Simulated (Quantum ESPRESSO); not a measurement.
# Band extrema and thermoelectric coefficients of NaLaTe2 (invented, started as CuAu-ordered zincblende), part 6 of 7

Aim: where do the bands of NaLaTe2 (invented, started as CuAu-ordered zincblende) have their extrema, how heavy are electrons and holes, and what Seebeck coefficient follows?

Quantum ESPRESSO 7.5; DFT PBEsol, scalar-relativistic, plane waves, GBRV ultrasoft pseudopotentials.

So far. Step 4 (Ground state): At this level the gap is 2.18 eV on the k-mesh of the self-consistent run, which can miss the band edges. Step 6 (Bands along a path): The path shows an indirect gap of 2.18 eV (valence top at Z, conduction bottom at Γ). The least direct gap is 2.33 eV. The relaxed cell has a = 4.991, c = 7.228 Å (conventional setting).

## Step 8: Locating the extrema

bands.in reads:

```
 &control
  verbosity = 'high'
    calculation='bands',
    prefix='x',
    outdir='./tmp',
    pseudo_dir='./pseudo',
 /
 &system
  nbnd = 26
    ibrav=0,
    nat=4,
    ntyp=3,
    ecutwfc=45.0,
    ecutrho=270.0,
    occupations='fixed',
 /
 &electrons
  diago_full_acc = .true.
  diago_thr_init = 1.0d-9
    conv_thr=1.0d-12,
    mixing_beta=0.7,
    electron_maxstep=100,
 /
ATOMIC_SPECIES
 Na     22.9898  Na.upf
 La    138.9055  La.upf
 Te    127.6000  Te.upf
CELL_PARAMETERS angstrom
     4.990929719    0.000000000    0.000000000
     0.000000000    4.990929719    0.000000000
     0.000000000    0.000000000    7.228454921
ATOMIC_POSITIONS crystal
 Na     0.000000000   0.000000000   0.000000000
 La     0.500000000   0.500000000   0.500000000
 Te     0.000000000   0.500000000   0.253769319
 Te     0.500000000   0.000000000   0.746230681
K_POINTS crystal
 19
   0.372472493  0.372472493  0.000000000 1
   0.386361382  0.372472493  0.000000000 1
   0.372472493  0.386361382  0.000000000 1
   0.372472493  0.372472493  0.020115532 1
   0.382293420  0.382293420  0.000000000 1
   0.382293420  0.362651565  0.000000000 1
   0.382293420  0.372472493  0.014223829 1
   0.382293420  0.372472493 -0.014223829 1
   0.372472493  0.382293420  0.014223829 1
   0.372472493  0.382293420 -0.014223829 1
   0.358583604  0.372472493  0.000000000 1
   0.372472493  0.358583604  0.000000000 1
   0.372472493  0.372472493 -0.020115532 1
   0.362651565  0.362651565  0.000000000 1
   0.362651565  0.382293420  0.000000000 1
   0.362651565  0.372472493 -0.014223829 1
   0.362651565  0.372472493  0.014223829 1
   0.372472493  0.362651565 -0.014223829 1
   0.372472493  0.362651565  0.014223829 1
```

The run is started by

```sh
> OMP_NUM_THREADS=1 mpirun -n 4 pw.x -nk 4 -in bands.in > bands.out
```

The log of the run:

```text
[banner, memory and clock lines left out]
Program PWSCF v.7.5

     Atomic positions and unit cell read from directory:
     ./tmp/x.save/

     Message from routine setup:
     using ibrav=0 with symmetry is DISCOURAGED, use correct ibrav instead

     G-vector sticks info

     bravais-lattice index     =            0
     lattice parameter (alat)  =       9.4315  a.u.
     unit-cell volume          =    1215.0803 (a.u.)^3
     number of atoms/cell      =            4
     number of atomic types    =            3
     number of electrons       =        32.00
[...]
k = 0.3864 0.3725 0.0000 (  6220 PWs)   bands (ev):

[...]
5.5506   5.6637

          k = 0.3725 0.3864 0.0000 (  6220 PWs)   bands (ev):

[...]
5.5506   5.6637

          k = 0.3725 0.3725 0.0139 (  6218 PWs)   bands (ev):

[...]
5.5525   5.6862

     [... levels at further points cut ...]
          k = 0.3725 0.3627 0.0098 (  6220 PWs)   bands (ev):

[...]
-6.4678  -6.3996   0.9068   1.0065   1.8437   1.9162   1.9758   2.1849
     4.8132   4.9721   5.2877   5.3230   5.3329   5.3741   5.4046   5.4191
     5.5564   5.6989

     XML data file, pseudopotentials, collected wavefunctions
```

It took 11 s on 4 MPI ranks of Arm Neoverse V2, shared host; peak memory 0.26 GiB; 43 s of CPU time.

## Step 9: Effective masses

Central differences along 13 directions give the curvature at each extremum. Two step lengths are used, which the caption names.

bands.in reads:

```
 &control
  verbosity = 'high'
    calculation='bands',
    prefix='x',
    outdir='./tmp',
    pseudo_dir='./pseudo',
 /
 &system
  nbnd = 26
    ibrav=0,
    nat=4,
    ntyp=3,
    ecutwfc=45.0,
    ecutrho=270.0,
    occupations='fixed',
 /
 &electrons
  diago_full_acc = .true.
  diago_thr_init = 1.0d-9
    conv_thr=1.0d-12,
    mixing_beta=0.7,
    electron_maxstep=100,
 /
ATOMIC_SPECIES
 Na     22.9898  Na.upf
 La    138.9055  La.upf
 Te    127.6000  Te.upf
CELL_PARAMETERS angstrom
     4.990929719    0.000000000    0.000000000
     0.000000000    4.990929719    0.000000000
     0.000000000    0.000000000    7.228454921
ATOMIC_POSITIONS crystal
 Na     0.000000000   0.000000000   0.000000000
 La     0.500000000   0.500000000   0.500000000
 Te     0.000000000   0.500000000   0.253769319
 Te     0.500000000   0.000000000   0.746230681
K_POINTS crystal
 212
   0.000000000  0.000000000  0.000000000 1
   0.006354649  0.000000000  0.000000000 1
   0.000000000  0.006354649  0.000000000 1
   0.000000000  0.000000000  0.009203555 1
   0.004493415  0.004493415  0.000000000 1
   0.004493415 -0.004493415  0.000000000 1
   0.004493415  0.000000000  0.006507896 1
   0.004493415  0.000000000 -0.006507896 1
      [... 204 more points cut here ...]
```

The log of the run:

```text
[banner, memory and clock lines left out]
Program PWSCF v.7.5

     Atomic positions and unit cell read from directory:
     ./tmp/x.save/

     Message from routine setup:
     using ibrav=0 with symmetry is DISCOURAGED, use correct ibrav instead

     G-vector sticks info

     bravais-lattice index     =            0
     lattice parameter (alat)  =       9.4315  a.u.
     unit-cell volume          =    1215.0803 (a.u.)^3
     number of atoms/cell      =            4
     number of atomic types    =            3
     number of electrons       =        32.00
     number of Kohn-Sham states=           26
     kinetic-energy cutoff     =      45.0000  Ry
     charge density cutoff     =     270.0000  Ry
     Exchange-correlation= SLA  PW   PSX  PSC
                           (   1   4  10   8   0   0   0)

     celldm(1)=   9.431490  celldm(2)=   0.000000  celldm(3)=   0.000000
     celldm(4)=   0.000000  celldm(5)=   0.000000  celldm(6)=   0.000000

     crystal axes: (cart. coord. in units of alat)
               a(1) = (   1.000000   0.000000   0.000000 )
               a(2) = (   0.000000   1.000000   0.000000 )
               a(3) = (   0.000000   0.000000   1.448318 )

     reciprocal axes: (cart. coord. in units 2 pi/alat)
               b(1) = (  1.000000  0.000000  0.000000 )
               b(2) = (  0.000000  1.000000  0.000000 )
               b(3) = (  0.000000  0.000000  0.690456 )

     PseudoPot. # 1 for Na read from file:
     ./pseudo/Na.upf
     Pseudo is Ultrasoft, Zval =  9.0
     Using radial grid of  819 points,  5 beta functions with:
                l(1) =   0
                l(2) =   0
                l(3) =   1
                l(4) =   1
                l(5) =   2
     Q(r) pseudized with  8 coefficients,  rinner =    1.250   1.250   1.250
                                                       1.250   1.250

     PseudoPot. # 2 for La read from file:
     ./pseudo/La.upf
     Pseudo is Ultrasoft + core correction, Zval = 11.0
     Using radial grid of  995 points,  8 beta functions with:
                l(1) =   0
                l(2) =   0
                l(3) =   1
                l(4) =   1
                l(5) =   2
                l(6) =   2
                l(7) =   3
                l(8) =   3
     Q(r) pseudized with  8 coefficients,  rinner =    1.700   1.700   1.700
                                                       1.700   1.700   1.700
                                                       1.700

     PseudoPot. # 3 for Te read from file:
     ./pseudo/Te.upf
     Pseudo is Ultrasoft + core correction, Zval =  6.0
     Using radial grid of  891 points,  5 beta functions with:
                l(1) =   0
                l(2) =   0
                l(3) =   1
                l(4) =   1
                l(5) =   2
     Q(r) pseudized with  6 coefficients,  rinner =    1.800   1.800   1.800
                                                       1.800   1.800

     atomic species   valence    mass     pseudopotential
     Na                9.00    22.98980     Na( 1.00)
     La               11.00   138.90550     La( 1.00)
     Te                6.00   127.60000     Te( 1.00)

      8 Sym. Ops. (no inversion) found

   Cartesian axes

     site n.     atom                  positions (alat units)
         1        Na     tau(   1) = (   0.0000000   0.0000000   0.0000000  )
         2        La     tau(   2) = (   0.5000000   0.5000000   0.7241592  )
         3        Te     tau(   3) = (   0.0000000   0.5000000   0.3675388  )
         4        Te     tau(   4) = (   0.5000000   0.0000000   1.0807796  )

   Crystallographic axes

     site n.     atom                  positions (cryst. coord.)
         1        Na     tau(   1) = (  0.0000000  0.0000000  0.0000000  )
         2        La     tau(   2) = (  0.5000000  0.5000000  0.5000000  )
         3        Te     tau(   3) = (  0.0000000  0.5000000  0.2537693  )
         4        Te     tau(   4) = (  0.5000000  0.0000000  0.7462307  )

     number of k points=   212
                       cart. coord. in units 2pi/alat
        k(    1) = (   0.0000000   0.0000000   0.0000000), wk =   0.0094340
        k(    2) = (   0.0063546   0.0000000   0.0000000), wk =   0.0094340
        k(    3) = (   0.0000000   0.0063546   0.0000000), wk =   0.0094340
        k(    4) = (   0.0000000   0.0000000   0.0063546), wk =   0.0094340
        k(    5) = (   0.0044934   0.0044934   0.0000000), wk =   0.0094340
        k(    6) = (   0.0044934  -0.0044934   0.0000000), wk =   0.0094340
        [...]

                       cryst. coord.
        k(    1) = (   0.0000000   0.0000000   0.0000000), wk =   0.0094340
        k(    2) = (   0.0063546   0.0000000   0.0000000), wk =   0.0094340
        k(    3) = (   0.0000000   0.0063546   0.0000000), wk =   0.0094340
        k(    4) = (   0.0000000   0.0000000   0.0092036), wk =   0.0094340
        k(    5) = (   0.0044934   0.0044934   0.0000000), wk =   0.0094340
        k(    6) = (   0.0044934  -0.0044934   0.0000000), wk =   0.0094340
        [...]

     Dense  grid:    91059 G-vectors     FFT dimensions: (  50,  50,  72)

     Smooth grid:    49603 G-vectors     FFT dimensions: (  45,  45,  60)

     Dynamical RAM for                 wfc:       2.46 MB

     Dynamical RAM for     wfc (w. buffer):       2.46 MB

     Dynamical RAM for           str. fact:       4.17 MB

     Dynamical RAM for           local pot:       0.00 MB

     Dynamical RAM for          nlocal pot:       6.71 MB

     Dynamical RAM for                qrad:       9.50 MB

     Dynamical RAM for          rho,v,vnew:       8.29 MB

     Dynamical RAM for           G-vectors:       5.59 MB

     Dynamical RAM for          h,s,v(r/c):       0.12 MB

     Dynamical RAM for          <psi|beta>:       0.03 MB

     Dynamical RAM for                 psi:       4.91 MB

     Dynamical RAM for                hpsi:       4.91 MB

     Dynamical RAM for                spsi:       4.91 MB

     Dynamical RAM for      wfcinit/wfcrot:       4.93 MB

     Dynamical RAM for           addusdens:     194.52 MB

     The potential is recalculated from file :
     ./tmp/x.save/charge-density

     negative rho (up, down):  5.522E-02 0.000E+00
     Starting wfcs are   33 randomized atomic wfcs

     Band Structure Calculation
     Davidson diagonalization with overlap

     Computing kpt #:     1  of    53 on this pool

     Computing kpt #:     2  of    53 on this pool

     Computing kpt #:     3  of    53 on this pool

     Computing kpt #:     4  of    53 on this pool

     Computing kpt #:     5  of    53 on this pool

     Computing kpt #:     6  of    53 on this pool

     Computing kpt #:     7  of    53 on this pool

     Computing kpt #:     8  of    53 on this pool

     Computing kpt #:     9  of    53 on this pool

     Computing kpt #:    10  of    53 on this pool

     Computing kpt #:    11  of    53 on this pool

     Computing kpt #:    12  of    53 on this pool

     Computing kpt #:    13  of    53 on this pool

     Computing kpt #:    14  of    53 on this pool

     Computing kpt #:    15  of    53 on this pool

     Computing kpt #:    16  of    53 on this pool

[...]
Computing kpt #:    46  of    53 on this pool

     Computing kpt #:    47  of    53 on this pool

     Computing kpt #:    48  of    53 on this pool

     Computing kpt #:    49  of    53 on this pool

     Computing kpt #:    50  of    53 on this pool

     Computing kpt #:    51  of    53 on this pool

     Computing kpt #:    52  of    53 on this pool

     Computing kpt #:    53  of    53 on this pool

     ethr =  1.00E-09,  avg # of iterations = 36.2

     End of band structure calculation

          k = 0.0000 0.0000 0.0000 (  6169 PWs)   bands (ev):

   -48.1524 -29.6344 -20.2434 -20.2434 -20.2368 -13.3938 -13.2755 -13.2755
    -6.8331  -6.4093   0.8042   1.5652   1.5652   1.6797   2.3755   2.3755
     4.7072   5.1856   5.3234   5.3715   5.3715   5.4447   5.4447   5.4569
     5.7548   5.7836

          k = 0.0064 0.0000 0.0000 (  6169 PWs)   bands (ev):

   -48.1524 -29.6344 -20.2434 -20.2434 -20.2368 -13.3938 -13.2756 -13.2755
    -6.8330  -6.4093   0.8044   1.5649   1.5652   1.6799   2.3749   2.3755
     4.7076   5.1856   5.3234   5.3714   5.3715   5.4443   5.4446   5.4574
     5.7548   5.7837

          k = 0.0000 0.0064 0.0000 (  6169 PWs)   bands (ev):

   -48.1524 -29.6344 -20.2434 -20.2434 -20.2368 -13.3938 -13.2756 -13.2755
    -6.8330  -6.4093   0.8044   1.5649   1.5652   1.6799   2.3749   2.3755
     4.7076   5.1856   5.3234   5.3714   5.3715   5.4443   5.4446   5.4574
     5.7548   5.7837

          k = 0.0000 0.0000 0.0064 (  6173 PWs)   bands (ev):

   -48.1524 -29.6344 -20.2434 -20.2434 -20.2368 -13.3938 -13.2755 -13.2755
    -6.8331  -6.4094   0.8043   1.5651   1.5651   1.6794   2.3757   2.3757
     4.7075   5.1855   5.3234   5.3715   5.3715   5.4447   5.4447   5.4565
     5.7548   5.7843

     [... levels at further points cut ...]
          k = 0.3699 0.2965-0.0367 (  6207 PWs)   bands (ev):

   -48.1524 -29.6309 -20.2444 -20.2442 -20.2364 -13.3843 -13.3616 -13.3245
    -6.5044  -6.4050   0.9550   1.1093   1.7012   1.8814   1.9497   2.1826
     4.8609   5.0343   5.2922   5.3228   5.3298   5.3821   5.3941   5.4188
     5.5854   5.8181

     XML data file, pseudopotentials, collected wavefunctions
```

It took 1.7 min on 4 MPI ranks; peak memory 0.27 GiB; 6.9 min of CPU time.

This step gave:

| Item | Value |
| --- | --- |
| gap | 2.178 eV |
| least direct gap at the extrema | 2.332 eV |

Principal masses from central differences at 0.008 and 0.03 1/Å; none where several bands meet, where no mass tensor could be fitted or where the gap at the point is too small for a parabola; 0.04 and 0.08 1/Å away from Γ, extrapolated to zero step, since the plane-wave count jumps with k. Band extrema:

```tsv
band	point	k1	k2	k3	valleys in the zone	degeneracy	E - E_VBM (eV)	direct gap there (eV)	m1 (m_e)	m2 (m_e)	m3 (m_e)	DOS mass of one valley (m_e)	conductivity mass (m_e)	non-parabolicity (1/eV)
conduction	Γ	0	0	0	1	1	2.178	2.332	0.531	0.531	0.724	0.589	0.583	-
conduction	Γ-M 0.75	0.3773	0.3773	0	4	1	2.283	2.63	0.873	1.17	1.77	1.22	1.17	-
valence	Z	0	0	-0.5	1	2	0	2.53	-	-	-	-	-	-
valence	Γ-M 0.67	0.3332	0.3332	0	4	1	-0.3395	2.642	2.03	3.31	4.43	3.1	2.94	-
```

Cartesian directions of the cell. Directional masses, by row:

```tsv
band	point	branch from the edge	offset from the edge (eV)	m along 100 (m_e)	m along 010 (m_e)	m along 001 (m_e)	m along 110 (m_e)	m along 101 (m_e)	m along 011 (m_e)	m along 111 (m_e)
conduction	Γ	1	0	0.531	0.531	0.722	0.531	0.614	0.614	0.582
conduction	Γ-M 0.75	1	0	1	1	1.78	1.17	1.28	1.28	1.32
valence	Z	1	0	2.33	2.33	2.06	1.33	2.19	2.19	1.51
valence	Z	2	0	0.548	0.548	2.06	0.664	0.865	0.865	0.858
valence	Γ-M 0.67	1	0	3.79	3.79	2.03	3.31	2.64	2.64	2.73
```

The band alignment (eV, zero at the valence-band maximum):

```tsv
	energy (eV)
conduction Γ	2.18
conduction Γ-M 0.75	2.28
valence Z	0.00
valence Z	0.00
valence Γ-M 0.67	-0.34
```

The refined gap is 2.178 eV, within a few meV of the value on the ground-state mesh. Spin–orbit coupling is left out, and with these heavy atoms it can move the edges and change the masses.

(Part 6 of 7 ends here.)

[Launcher and loader lines and one remark on files are left out of these logs.]

[Logs are printed without paths, hosts, clocks, repeated set-up lines and the standing remarks that a program may print on its own settings, such as how far it seeks lower states.]

[Hosts, paths, dates, database ids (printed as entryN), source tags and the programs' standing remarks are cut or masked in the printed files.]
